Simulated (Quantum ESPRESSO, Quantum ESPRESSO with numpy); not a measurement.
# BN (4H polytype, cell built by hand): Seebeck coefficient, 900 K against p-type doping, fitted and tested on a withheld row

System: BN (4H polytype, cell built by hand), 4 B and 4 N in the cell, space group P6_3mc. Cell as run: a = 2.546, b = 2.546, c = 8.370 Å, angles 90.0, 90.0, 120.0°, 8 atoms. From the study “BN (4H polytype, cell built by hand): band edges, effective masses and transport”.

Method: DFT PBEsol, scalar-relativistic, plane waves, GBRV ultrasoft pseudopotentials (Quantum ESPRESSO 7.5). Settings shared by all rows: cutoff 45 Ry. Semilocal functionals usually give gaps that are too small, and light masses that are too light along with them. The cell was built by hand with ideal stacking and relaxed free-standing, without a substrate.

Mean of the diagonal.

Results; the value marked ? is withheld:

| p-type doping (cm⁻³) | Seebeck coefficient, 900 K (μV/K) |
| --- | --- |
| 1.000e17 | ? |
| 1.000e18 | 713.6 |
| 3.000e18 | 619.0 |
| 1.000e19 | 515.4 |
| 3.000e19 | 421.4 |
| 1.000e20 | 319.6 |
| 3.000e20 | 229.9 |
| 1.000e21 | 139.3 |

Q: Choose a law, fit it, and give the withheld Seebeck coefficient, 900 K (p-type doping = 1.000e17 cm⁻³).

**Law.** For a non-degenerate semiconductor the Seebeck coefficient moves by (k/e) ln 10 = 198 μV/K for each decade of carriers, a straight line in log10 n. Only rows with |S| over 200 μV/K (a picked bound, near the onset of degeneracy) and past any maximum of |S| are used. In symbols, S = c0 + c1 log10 n, with Seebeck coefficient, 900 K in μV/K.

**Fit.** Least squares on 6 rows: the means are 19.2385 for log10 n and 469.817 for the value; the sums about the means are Sxx = 4.34129 and Sxy = -849.475. So c1 = Sxy/Sxx = -195.673 and c0 = 469.817 − c1 × 19.2385 = 4234.27.

| p-type doping (cm⁻³) | log10 n | computed | fit | computed − fit |
| --- | --- | --- | --- | --- |
| 1.000e18 | 18 | 713.6 | 712.16 | 1.44 |
| 3.000e18 | 18.477 | 619.0 | 618.82 | 0.18 |
| 1.000e19 | 19 | 515.4 | 516.48 | -1.08 |
| 3.000e19 | 19.477 | 421.4 | 423.15 | -1.75 |
| 1.000e20 | 20 | 319.6 | 320.81 | -1.21 |
| 3.000e20 | 20.477 | 229.9 | 227.47 | 2.43 |

The slope is -196 μV/K a decade, 99 % of the non-degenerate 198.

**Prediction.** At p-type doping = 1.000e17 cm⁻³, log10 n = 17, so the law predicts 907.83 μV/K. The computed value is 912.0 μV/K, 4.17 above the prediction (0.5 % of it). The row lies beyond the fitted rows, so this is an extrapolation. The miss is 2.8 times the rms residual of the fit, 1.51.

Wall times in the study that this comes from, which may hold more runs than are used here (Quantum ESPRESSO's pw.x, PBEsol, BN, 8 atoms, cutoff 45 Ry), all on 4 MPI ranks of Arm Neoverse V1, shared host:

| run | k-mesh | dense mesh | runs | wall time |
| --- | --- | --- | --- | --- |
| SCF | 9×9×2 | – | 1 | 5.3 s |
| cell relaxation | 9×9×4 | – | 1 | 42 s |
| SCF | 9×9×4 | – | 1 | 12 s |
| states at fixed density | 24×24×6 | 24×24×6 | 1 | 37 s |
| bands at fixed density | – | – | 2 | 12 to 16 s each |

Each time is that of one step. Some steps read the files of earlier runs, which need not all be listed here.

[Hosts, paths, dates, database ids (printed as entryN), source tags and the programs' standing remarks are cut or masked in the printed files.]
